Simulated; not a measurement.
# How fast states decay through ScNO4, part 2 of 2

Wanted: the relaxed cell of ScNO4, its band edges and its decay constants. It is built by putting N for As, Sc for Al in the AlAsO4 structure of space group I-4, with the volume rescaled by atomic radii. The parent structure comes from the Materials Project.

PBE DFT, plane waves, PAW files (the session's first sound run).

So far, gap on path (eV): step 3 (band edges) 3.44.

The structure was built from a prototype and need not be the compound's stable phase.

### Step 4. Complex bands

This step: PBE DFT, plane waves, PAW files; complex bands by layer matching along the plane's normal.

The same crystal is laid in a cell whose first two vectors span the (110) plane (indices of the standard conventional cell, whose axes can be ordered otherwise than in the bulk input). At fixed energy and wavevector in the plane the solver finds all kz, real and complex. A few wavevectors are listed, (0, 0), (-0.5, -0.5) and (0.2708, -0.2812) in units of the plane's reciprocal vectors; the slowest state needn't be among them.

File input.yaml:

```yaml
crystal:
  lattice:
    - [4.761539463, 0.0, 0.0]
    - [-0.463958585, 4.738881777, 0.0]
    - [2.612749024, -2.369440888, 3.527138725]
  atoms:
    - { symbol: Sc, position: [0.0, 0.0, 0.0] }
    - { symbol: "N", position: [0.25, 0.25, 0.5] }
    - { symbol: O, position: [0.9696292054, 0.2895898382, 0.824652886] }
    - { symbol: O, position: [0.2057179086, 0.5350630478, 0.5046922532] }
    - { symbol: O, position: [0.2895898381, 0.9696292054, 0.175347114] }
    - { symbol: O, position: [0.5350630478, 0.2057179086, 0.4953077468] }
kpoints:
  mp_grid: { grid: [6, 6, 6] }
scf:
  occupations: { method: fixed }
hamiltonian:
  xc: pbe
output:
  eigenvalues: true
  transmission:
    leads: [[0, 0]]
    kpoints: [[0.0, 0.0], [-0.5, -0.5], [0.2708, -0.2812]]
    e_range: [-1.0, 4.44]
    de: 0.14
```

Run with:

```bash
dft run input.yaml --threads 2 --pin off --max-ram 4096MiB --backend cpu --events-out ev --progress --plain --runs-dir out
```

Numbers of over 12 decimals in the logs are rounded to 6 here.

Log:

```text
[...]
Crystal: 6 atoms, lattice volume = 79.588 Å³
Basis set: ecut = 420 eV, 1535 PW (Γ)
Bands: 26, of which v1, the nominal top of the filled ones, is band 20 counted from 1 (19 counted from 0)
Symmetry: 4 space group operations
[...]
k-points: 36 of 216 (time reversal used)
[...]
SCF iter   1: F=—  HF=-4787.021745 eV  |F-HF|=—  |Δ(HF+E_count)|=         —  Δρ=9.15e-3  dr2=7.95e-2  ethr=1.77e-3  ⟨swp⟩=3.0  Hψ=3584  notcnv=0  defer=58
[...]
SCF iter   8: F=-4787.005601 eV  HF=-4787.005601 eV  |F-HF|=1.09e-9  |Δ(HF+E_count)|=   1.51e-8  Δρ=2.83e-6  dr2=4.40e-9  ethr=2.50e-10  ⟨swp⟩=7.8  Hψ=2896  notcnv=0
SCF 1 converged in 8 iterations: F = -4787.005601 eV  dr2 = 4.40e-9
[...]
transmission: 5 of 15 steps passed
transmission: 10 of 15 steps passed
transmission: 15 of 15 steps passed
SCF converged after 8 iterations
Free energy (F): -4787.005601 eV
[...]
Internal energy: -4787.005601 eV  (E = F + TS)
E sigma→0 (E₀):  -4787.005601 eV
Fermi energy:    3.135615 eV
[...]
--- Band table (eV; the first three rows and the last of 36) ---
  k-point 0: bands = [... 16 lower, 2.0058, 2.5090, 2.7758, 2.7758, 7.3654, 7.7720, 8.6157, 8.6157, ... 2 higher]
  k-point 1: bands = [... 16 lower, 1.8871, 2.5446, 2.7874, 2.8386, 7.3882, 7.7199, 8.4858, 8.5702, ... 2 higher]
  k-point 2: bands = [... 16 lower, 1.7167, 2.5734, 2.7816, 2.9250, 7.2987, 7.7329, 8.2625, 8.4543, ... 2 higher]
  k-point 35: bands = [... 16 lower, 1.3247, 2.7249, 2.9909, 2.9909, 6.5932, 7.8106, 8.0495, 8.0495, ... 2 higher]
--- Transmission ---
  basis      : 193 plane waves across, 5 finite elements along
  points     : 3, as listed
  energies   : 39 from -1.000000 to 4.320000 eV about the Fermi level, 0.140000 eV apart; the leads are filled to 1.728809 eV, and channels, transmission and decay are at 1.660000 eV
  crystal 0  : O4Sc1N1, at the sites [0, 0], period 3.5271 Å: whole cells are its period
    offset         : up to 0.0000 Å between an atom of the period and one for which it stands
    channels       : 0.000000e0 a spin
    conductance    : none, the energies end too early or step too widely for 300 K: set another output.transmission.e_range or a lower de, or, where they end at an eighth of basis.ecutwfc, a higher one
    slowest decay  : 0.5417 /Å at (0.0000, 0.0000)
```

Wall time 13 s (2 threads of AMD EPYC 9R45, shared host); peak memory 0.58 GiB.

This step gave:

```
level to which the leads are filled                       : 1.729 eV from the Fermi level
decay constant at the filling level, zone centre          : 0.5417 Å⁻¹
decay constant at the filling level, slowest listed point : 0.5417 Å⁻¹
```

K parallel (0, 0); values up to 1.5 1/Å, a degenerate pair printed once or twice; energies at which all values exceed this have no row. The Im kz of the slowest decaying states by energy, zero at the highest filled level on the SCF mesh:

```csv
energy (eV),decay 1 (Å⁻¹),decay 2 (Å⁻¹),decay 3 (Å⁻¹),decay 4 (Å⁻¹)
-1.00,0.286,0.589,0.675,0.712
-0.72,0.237,0.450,0.592,0.609
-0.58,0.264,0.574,0.710,0.747
-0.30,0.210,0.374,0.780,0.782
-0.16,0.138,0.314,0.432,0.794
-0.02,0.399,0.405,0.462,0.802
0.12,0.456,0.483,0.496,0.808
0.26,0.498,0.499,0.551,0.810
0.54,0.519,0.559,0.621,0.810
0.68,0.527,0.581,0.646,0.806
0.96,0.537,0.616,0.686,0.794
1.10,0.540,0.629,0.705,0.783
1.38,0.543,0.650,0.747,0.991
1.52,0.543,0.658,0.746,1.00
1.80,0.540,0.670,0.741,1.01
1.94,0.537,0.674,0.737,1.02
2.22,0.530,0.678,0.726,1.01
2.36,0.525,0.678,0.718,1.00
2.64,0.512,0.676,0.700,0.985
2.78,0.505,0.673,0.688,0.976
3.06,0.487,0.660,0.664,0.957
3.20,0.476,0.643,0.657,0.945
3.48,0.449,0.600,0.640,0.915
3.62,0.432,0.522,0.622,0.628
3.90,0.348,0.382,0.598,0.624
4.04,0.165,0.338,0.577,0.618
4.32,0.230,0.526,0.594,0.691
```

K parallel (-0.5, -0.5); values up to 1.5 1/Å, a degenerate pair printed once or twice; energies at which all values exceed this have no row. Table of Im kz of the slowest decaying states by energy, zero at the highest filled level on the SCF mesh:

```csv
energy (eV),decay 1 (Å⁻¹),decay 2 (Å⁻¹),decay 3 (Å⁻¹),decay 4 (Å⁻¹)
-1.00,0.348,0.547,0.717,0.740
-0.58,0.604,0.694,0.772,0.843
-0.30,0.175,0.276,0.730,0.740
-0.02,0.216,0.509,0.731,0.790
0.12,0.407,0.550,0.740,0.812
0.54,0.605,0.625,0.745,0.857
0.96,0.668,0.676,0.738,0.879
1.24,0.691,0.697,0.727,0.886
1.66,0.697,0.713,0.715,0.892
2.08,0.640,0.725,0.726,0.872
2.36,0.583,0.730,0.730,0.821
2.78,0.471,0.729,0.731,0.765
3.20,0.302,0.701,0.716,0.719
3.62,0.600,0.688,0.694,0.887
3.90,0.449,0.663,0.669,0.811
4.32,0.170,0.614,0.628,0.725
```

K parallel (0.2708, -0.2812); values up to 1.5 1/Å, a degenerate pair printed once or twice; energies at which all values exceed this have no row. Im kz of the slowest decaying states against energy, zero at the highest filled level on the SCF mesh:

```csv
energy (eV),decay 1 (Å⁻¹),decay 2 (Å⁻¹),decay 3 (Å⁻¹),decay 4 (Å⁻¹)
-1.00,0.289,0.336,0.448,0.561
-0.72,0.206,0.247,0.337,0.524
-0.58,0.0617,0.493,0.581,0.749
-0.30,0.0584,0.265,0.584,0.597
-0.16,0.0494,0.343,0.593,0.636
-0.02,0.381,0.605,0.663,0.799
0.12,0.286,0.292,0.422,0.615
0.26,0.403,0.411,0.462,0.625
0.54,0.520,0.538,0.548,0.640
0.68,0.541,0.580,0.599,0.645
0.96,0.573,0.640,0.652,0.678
1.10,0.585,0.654,0.662,0.709
1.38,0.602,0.655,0.694,0.728
1.52,0.609,0.654,0.705,0.727
1.80,0.617,0.651,0.720,0.720
1.94,0.619,0.647,0.714,0.725
2.22,0.619,0.639,0.701,0.725
2.36,0.617,0.634,0.693,0.708
2.64,0.610,0.620,0.666,0.675
2.78,0.605,0.612,0.638,0.665
3.06,0.565,0.589,0.593,0.643
3.20,0.520,0.579,0.581,0.629
3.48,0.400,0.552,0.552,0.593
3.62,0.314,0.534,0.534,0.569
3.90,0.478,0.486,0.506,0.694
4.04,0.427,0.452,0.462,0.684
4.32,0.187,0.256,0.303,0.453
```

At the listed wavevectors the last open channel is at -0.02 eV and the next at +3.48 eV on the grid. At +1.66 eV, the grid energy nearest the filling level (the middle of the gap on the SCF mesh), the slowest state at the listed wavevectors decays with κ = 0.542 Å⁻¹, its amplitude falling by e over 1.8 Å. Through 1 nm of this crystal that state's transmission falls by exp(−2 × 0.542 Å⁻¹ × 10 Å) = 2.0e-5.

### Step 5. Decay over the two-dimensional zone

The listed points could miss the slowest state, so one energy near mid-gap is solved on a mesh of 10×10.

Edit input.yaml of step 4 so:

```diff
@@ -20,6 +20,2 @@
   eigenvalues: true
-  transmission:
-    leads: [[0, 0]]
-    kpoints: [[0.0, 0.0], [-0.5, -0.5], [0.2708, -0.2812]]
-    e_range: [-1.0, 4.44]
-    de: 0.14
+  transmission: { leads: [[0, 0]], kmesh: [10, 10], e_range: [1.72, 1.73], de: 0.05 }
```

Log:

```text
[...]
Crystal: 6 atoms, lattice volume = 79.588 Å³
Basis set: ecut = 420 eV, 1535 PW (Γ)
Bands: 26, of which v1, the nominal top of the filled ones, is band 20 counted from 1 (19 counted from 0)
Symmetry: 4 space group operations
[...]
k-points: 36 of 216 (time reversal used)
[...]
SCF iter   1: F=—  HF=-4787.021745 eV  |F-HF|=—  |Δ(HF+E_count)|=         —  Δρ=9.15e-3  dr2=7.95e-2  ethr=1.77e-3  ⟨swp⟩=3.0  Hψ=3584  notcnv=0  defer=58
[...]
SCF iter   8: F=-4787.005601 eV  HF=-4787.005601 eV  |F-HF|=1.09e-9  |Δ(HF+E_count)|=   1.51e-8  Δρ=2.83e-6  dr2=4.40e-9  ethr=2.50e-10  ⟨swp⟩=7.8  Hψ=2896  notcnv=0
SCF 1 converged in 8 iterations: F = -4787.005601 eV  dr2 = 4.40e-9
[...]
transmission: 40 of 260 steps passed
transmission: 60 of 260 steps passed
[...]
transmission: 260 of 260 steps passed
SCF converged after 8 iterations
Free energy (F): -4787.005601 eV
[...]
Internal energy: -4787.005601 eV  (E = F + TS)
E sigma→0 (E₀):  -4787.005601 eV
Fermi energy:    3.135615 eV
[...]
--- Band table (eV; the first three rows and the last of 36) ---
  k-point 0: bands = [... 16 lower, 2.0058, 2.5090, 2.7758, 2.7758, 7.3654, 7.7720, 8.6157, 8.6157, ... 2 higher]
  k-point 1: bands = [... 16 lower, 1.8871, 2.5446, 2.7874, 2.8386, 7.3882, 7.7199, 8.4858, 8.5702, ... 2 higher]
  k-point 2: bands = [... 16 lower, 1.7167, 2.5734, 2.7816, 2.9250, 7.2987, 7.7329, 8.2625, 8.4543, ... 2 higher]
  k-point 35: bands = [... 16 lower, 1.3247, 2.7249, 2.9909, 2.9909, 6.5932, 7.8106, 8.0495, 8.0495, ... 2 higher]
--- Transmission ---
  basis      : 193 plane waves across, 5 finite elements along
  points     : 52, standing for a mesh of 10 x 10
  energies   : 1 from 1.720000 to 1.720000 eV about the Fermi level; the leads are filled to 1.728809 eV, and channels, transmission and decay are at 1.720000 eV
  crystal 0  : O4Sc1N1, at the sites [0, 0], period 3.5271 Å: whole cells are its period
[...]
channels       : 0.000000e0 a spin
    conductance    : none, crystal 0 has no channel at the energies, or these end too early or step too widely for 300 K: set another output.transmission.e_range or a lower de, or, where they end at an eighth of basis.ecutwfc, a higher one
    slowest decay  : 0.5411 /Å at (0.0000, 0.0000)
```

Elapsed: 14 s, on 2 threads; peak memory 0.65 GiB.

Numbers from this step:

- least decay constant on the mesh: 0.5411 Å⁻¹

Slowest decay constant (1/Å; 0 where a channel is open) over k1 and k2. At 1.7200 eV from the Fermi level.

Values, 10 rows by 10 columns:
```
0.674 0.652 0.631 0.617 0.612 0.615 0.625 0.640 0.660 0.683
0.645 0.631 0.620 0.611 0.610 0.618 0.624 0.637 0.656 0.660
0.627 0.617 0.611 0.599 0.579 0.574 0.583 0.604 0.637 0.640
0.617 0.612 0.610 0.579 0.556 0.549 0.558 0.583 0.624 0.625
0.614 0.615 0.618 0.574 0.549 0.541 0.549 0.574 0.618 0.615
0.617 0.625 0.624 0.583 0.558 0.549 0.556 0.579 0.610 0.612
0.627 0.640 0.637 0.604 0.583 0.574 0.579 0.599 0.611 0.617
0.645 0.660 0.656 0.637 0.624 0.618 0.610 0.611 0.620 0.631
0.674 0.683 0.660 0.640 0.625 0.615 0.612 0.617 0.631 0.652
0.691 0.674 0.645 0.627 0.617 0.614 0.617 0.627 0.645 0.674
```
Columns: k1 (b1) from -0.5 to 0.4; rows upwards: k2 (b2) from -0.5 to 0.4.

The least value on the mesh is 0.541 Å⁻¹ at +1.72 eV. At that energy the listed points give about 0.541 Å⁻¹ by interpolation, so the mesh holds no clearly slower state.

### Step 6. Band edges at another level, cutoff 500 eV

This step: r2SCAN DFT, plane waves, PAW files.

The edges again with r2SCAN, at the same atoms. Against that run the cutoff is 500 eV against 420.

File input.yaml:

```yaml
crystal:
  lattice:
    - [-2.4940637108, 2.4940637108, 3.1986794891]
    - [2.4940637108, -2.4940637108, 3.1986794891]
    - [2.4940637108, 2.4940637108, -3.1986794891]
  atoms:
    - { symbol: Sc, position: [0.0, 0.0, 0.0] }
    - { symbol: "N", position: [0.75, 0.25, 0.5] }
    - { symbol: O, position: [0.7942820914, 0.2895898381, 0.824652886] }
    - { symbol: O, position: [0.7104101619, 0.5350630478, 0.5046922532] }
    - { symbol: O, position: [0.4649369522, 0.9696292054, 0.175347114] }
    - { symbol: O, position: [0.0303707946, 0.2057179086, 0.4953077468] }
kpoints:
  mp_grid: { grid: [6, 6, 6] }
  band_path: { path: [VBM, CBM], npoints: 30 }
scf:
  occupations: { method: fixed }
hamiltonian:
  xc: r2scan
output:
  eigenvalues: true
```

Log:

```text
[...]
Crystal: 6 atoms, lattice volume = 79.588 Å³
Basis set: ecut = 500 eV, 2035 PW (Γ), exchange–correlation on 144×144×144 points (64 copies of the dense FFT grid, shifted against one another)
Bands: 26, of which v1, the nominal top of the filled ones, is band 20 counted from 1 (19 counted from 0)
Symmetry: 4 space group operations
[...]
k-points: 36 of 216 (time reversal used)
[...]
SCF iter   1: F=—  HF=-4797.217994 eV  |F-HF|=—  |Δ(HF+E_count)|=         —  Δρ=1.89e-2  dr2=3.40e-1  dr2_τ=5.01e-1  ethr=1.77e-3  ⟨swp⟩=3.1  Hψ=3602  notcnv=0  defer=71
[...]
SCF iter   8: F=-4797.238124 eV  HF=-4797.238124 eV  |F-HF|=3.02e-9  |Δ(HF+E_count)|=   4.33e-9  Δρ=3.69e-6  dr2=7.69e-9  dr2_τ=3.92e-10  ethr=2.50e-10  ⟨swp⟩=7.8  Hψ=2854  notcnv=0
SCF 1 converged in 8 iterations: F = -4797.238124 eV  dr2 = 7.69e-9
[...]
SCF converged after 8 iterations
Free energy (F): -4797.238124 eV
[...]
Internal energy: -4797.238124 eV  (E = F + TS)
E sigma→0 (E₀):  -4797.238124 eV
Fermi energy:    2.678519 eV
[...]
--- Band table (eV; the first three rows and the last of 36) ---
  k-point 0: bands = [... 16 lower, 1.5872, 2.0518, 2.3128, 2.3128, 7.4776, 7.8494, 8.7018, 8.7018, ... 2 higher]
  k-point 1: bands = [... 16 lower, 1.4645, 2.0925, 2.3272, 2.3775, 7.4966, 7.7990, 8.5696, 8.6541, ... 2 higher]
  k-point 2: bands = [... 16 lower, 1.2945, 2.1229, 2.3270, 2.4684, 7.3940, 7.8230, 8.3435, 8.5274, ... 2 higher]
  k-point 35: bands = [... 16 lower, 0.9037, 2.2667, 2.5383, 2.5383, 6.6426, 7.8921, 8.1325, 8.1325, ... 2 higher]
```

The job ended after 8.3 s (2 threads; peak memory 0.53 GiB).

Numbers from this step:

```
free energy        : -4797.2381 eV
Fermi energy       : 2.679 eV
gap on the k-mesh  : 3.964 eV
gap on path        : 3.950 eV, by band count; negative where bands overlap
direct gap on path : 4.104 eV
```

Electronic bands along the path, in eV, zero at the Fermi level (highest filled level under fixed occupations); v1 is the highest filled band, c1 the lowest empty one:

```csv
point,v4,v3,v2,v1,c1,c2,c3,c4
VBM,-1.53,-0.51,-0.42,0.01,4.47,5.04,5.44,5.80
halfway,-1.29,-0.62,-0.44,-0.06,4.67,5.05,5.58,5.79
CBM,-1.77,-0.41,-0.14,-0.14,3.96,5.21,5.45,5.45
```

The searched edges give 3.95 eV, against 3.96 eV on the mesh.

### Step 7. Complex bands at another level, cutoff 500 eV

This step: r2SCAN DFT, plane waves, PAW files; complex bands by layer matching along the plane's normal.

The complex bands at that level, over its own gap, at (0, 0) and (-0.5, -0.5).

File input.yaml:

```yaml
crystal:
  lattice:
    - [4.761539463, 0.0, 0.0]
    - [-0.463958585, 4.738881777, 0.0]
    - [2.612749024, -2.369440888, 3.527138725]
  atoms:
    - { symbol: Sc, position: [0.0, 0.0, 0.0] }
    - { symbol: "N", position: [0.25, 0.25, 0.5] }
    - { symbol: O, position: [0.9696292054, 0.2895898382, 0.824652886] }
    - { symbol: O, position: [0.2057179086, 0.5350630478, 0.5046922532] }
    - { symbol: O, position: [0.2895898381, 0.9696292054, 0.175347114] }
    - { symbol: O, position: [0.5350630478, 0.2057179086, 0.4953077468] }
kpoints:
  mp_grid: { grid: [6, 6, 6] }
scf:
  occupations: { method: fixed }
hamiltonian:
  xc: r2scan
output:
  eigenvalues: true
  transmission:
    leads: [[0, 0]]
    kpoints: [[0.0, 0.0], [-0.5, -0.5]]
    e_range: [-1.0, 4.95]
    de: 0.15
```

Log:

```text
[...]
Crystal: 6 atoms, lattice volume = 79.588 Å³
Basis set: ecut = 500 eV, 2035 PW (Γ), exchange–correlation on 144×144×160 points (64 copies of the dense FFT grid, shifted against one another)
Bands: 26, of which v1, the nominal top of the filled ones, is band 20 counted from 1 (19 counted from 0)
Symmetry: 4 space group operations
[...]
k-points: 36 of 216 (time reversal used)
[...]
SCF iter   1: F=—  HF=-4797.217993 eV  |F-HF|=—  |Δ(HF+E_count)|=         —  Δρ=1.89e-2  dr2=3.40e-1  dr2_τ=5.01e-1  ethr=1.77e-3  ⟨swp⟩=3.1  Hψ=3602  notcnv=0  defer=71
[...]
SCF iter   8: F=-4797.238124 eV  HF=-4797.238124 eV  |F-HF|=3.02e-9  |Δ(HF+E_count)|=   4.52e-9  Δρ=3.68e-6  dr2=7.68e-9  dr2_τ=3.89e-10  ethr=2.50e-10  ⟨swp⟩=7.8  Hψ=2851  notcnv=0
SCF 1 converged in 8 iterations: F = -4797.238124 eV  dr2 = 7.68e-9
[...]
transmission: 5 of 10 steps passed
transmission: 10 of 10 steps passed
SCF converged after 8 iterations
Free energy (F): -4797.238124 eV
[...]
Internal energy: -4797.238124 eV  (E = F + TS)
E sigma→0 (E₀):  -4797.238124 eV
Fermi energy:    2.678519 eV
[...]
--- Band table (eV; the first three rows and the last of 36) ---
  k-point 0: bands = [... 16 lower, 1.5872, 2.0518, 2.3128, 2.3128, 7.4776, 7.8494, 8.7018, 8.7018, ... 2 higher]
  k-point 1: bands = [... 16 lower, 1.4645, 2.0925, 2.3272, 2.3775, 7.4966, 7.7990, 8.5696, 8.6541, ... 2 higher]
  k-point 2: bands = [... 16 lower, 1.2945, 2.1229, 2.3270, 2.4684, 7.3940, 7.8230, 8.3435, 8.5274, ... 2 higher]
  k-point 35: bands = [... 16 lower, 0.9037, 2.2667, 2.5383, 2.5383, 6.6426, 7.8921, 8.1325, 8.1325, ... 2 higher]
--- Transmission ---
  basis      : 235 plane waves across, 5 finite elements along
  points     : 2, as listed
[...]
crystal 0  : O4Sc1N1, at the sites [0, 0], period 3.5271 Å: whole cells are its period
[...]
channels       : 0.000000e0 a spin
[...]
slowest decay  : 0.5560 /Å at (0.0000, 0.0000)
```

The job ended after 15 s (2 threads; peak memory 0.82 GiB).

Numbers from this step:

| Property | Result |
| --- | --- |
| level to which the leads are filled | 1.982 eV from the Fermi level |
| decay constant at the filling level, zone centre | 0.5560 Å⁻¹ |
| decay constant at the filling level, slowest listed point | 0.556 Å⁻¹ |

K parallel (0, 0); values up to 1.5 1/Å, a degenerate pair printed once or twice; energies at which all values exceed this have no row. The Im kz of the slowest decaying states by energy, zero at the highest filled level on the SCF mesh:

```csv
energy (eV),decay 1 (Å⁻¹),decay 2 (Å⁻¹),decay 3 (Å⁻¹),decay 4 (Å⁻¹)
-1.00,0.229,0.291,0.548,0.679
-0.55,0.313,0.560,0.628,0.791
-0.10,0.288,0.357,0.458,0.790
0.05,0.432,0.442,0.483,0.818
0.20,0.485,0.501,0.517,0.831
0.65,0.535,0.582,0.631,0.832
1.10,0.552,0.638,0.691,0.818
1.55,0.558,0.672,0.743,0.780
2.00,0.556,0.691,0.757,1.03
2.30,0.550,0.698,0.748,1.03
2.75,0.536,0.699,0.727,1.00
3.20,0.515,0.691,0.695,0.981
3.65,0.485,0.649,0.673,0.950
3.95,0.458,0.605,0.654,0.922
4.40,0.390,0.396,0.600,0.610
4.85,0.169,0.530,0.573,0.701
```

K parallel (-0.5, -0.5); values up to 1.5 1/Å, a degenerate pair printed once or twice; energies at which all values exceed this have no row. Im kz of the slowest decaying states against energy, zero at the highest filled level on the SCF mesh:

```csv
energy (eV),decay 1 (Å⁻¹),decay 2 (Å⁻¹),decay 3 (Å⁻¹),decay 4 (Å⁻¹)
-1.00,0.346,0.518,0.704,0.761
-0.70,0.212,0.644,0.653,0.757
-0.55,0.602,0.686,0.783,0.850
-0.25,0.184,0.226,0.738,0.748
-0.10,0.305,0.635,0.729,0.772
0.05,0.327,0.552,0.756,0.800
0.20,0.472,0.580,0.766,0.823
0.35,0.555,0.604,0.771,0.842
0.65,0.637,0.651,0.776,0.869
0.80,0.660,0.670,0.776,0.878
1.10,0.691,0.699,0.772,0.891
1.40,0.712,0.718,0.763,0.898
1.55,0.721,0.724,0.756,0.900
1.85,0.734,0.734,0.737,0.902
2.00,0.724,0.737,0.740,0.902
2.30,0.688,0.742,0.748,0.902
2.45,0.664,0.744,0.752,0.903
2.75,0.604,0.749,0.756,0.857
3.05,0.531,0.749,0.757,0.809
3.20,0.490,0.748,0.755,0.788
3.50,0.390,0.740,0.746,0.748
3.65,0.326,0.722,0.734,0.742
3.95,0.0701,0.665,0.717,0.723
4.10,0.626,0.707,0.71,0.847
4.40,0.489,0.680,0.680,0.775
4.55,0.338,0.663,0.666,0.747
4.85,0.170,0.621,0.638,0.696
```

At the listed wavevectors the last open channel is at -0.10 eV and the next at +4.10 eV on the grid. At +2.00 eV, the grid energy nearest the filling level (the middle of the gap on the SCF mesh), the slowest state at the listed wavevectors decays with κ = 0.556 Å⁻¹, its amplitude falling by e over 1.8 Å; the first such run, plane (110), gave 0.542 Å⁻¹ over as many of its listed wavevectors.

### Step 8. Summary of results

```yaml
band_gap: 3.44 eV
least_decay_constant_at_mid_gap_normal_to_110: 0.542 Å⁻¹
least_decay_constant_on_a_mesh_normal_to_110: 0.541 Å⁻¹
least_decay_constant_r2scan: 0.556 Å⁻¹
```

In words: With PBE, the slowest decay at the wavevectors tried is κ = 0.542 Å⁻¹, normal to (110). Through such a film the transmission near mid-gap falls as exp(−2κd), a factor of ten every 2.1 Å. A free electron under a barrier of half the gap would need a mass of 0.65 mₑ to decay at this rate. With r2SCAN the gap goes from 3.44 to 3.95 eV and the decay constant, over the first 2 listed wavevectors, from 0.542 to 0.556 Å⁻¹. The compound is made up by substitution; its stability against other phases and against distortions of the cell's symmetry was not tested. A semilocal functional narrows gaps, so real decay constants are likely larger.

[Logs are printed without paths, hosts, clocks, repeated set-up lines and the standing remarks that a program may print on its own settings, such as how far it seeks lower states.]

[Hosts, paths, dates, database ids (printed as entryN), source tags and the programs' standing remarks are cut or masked in the printed files.]

[New means built here by substitution; the compound itself may be known and measured.]
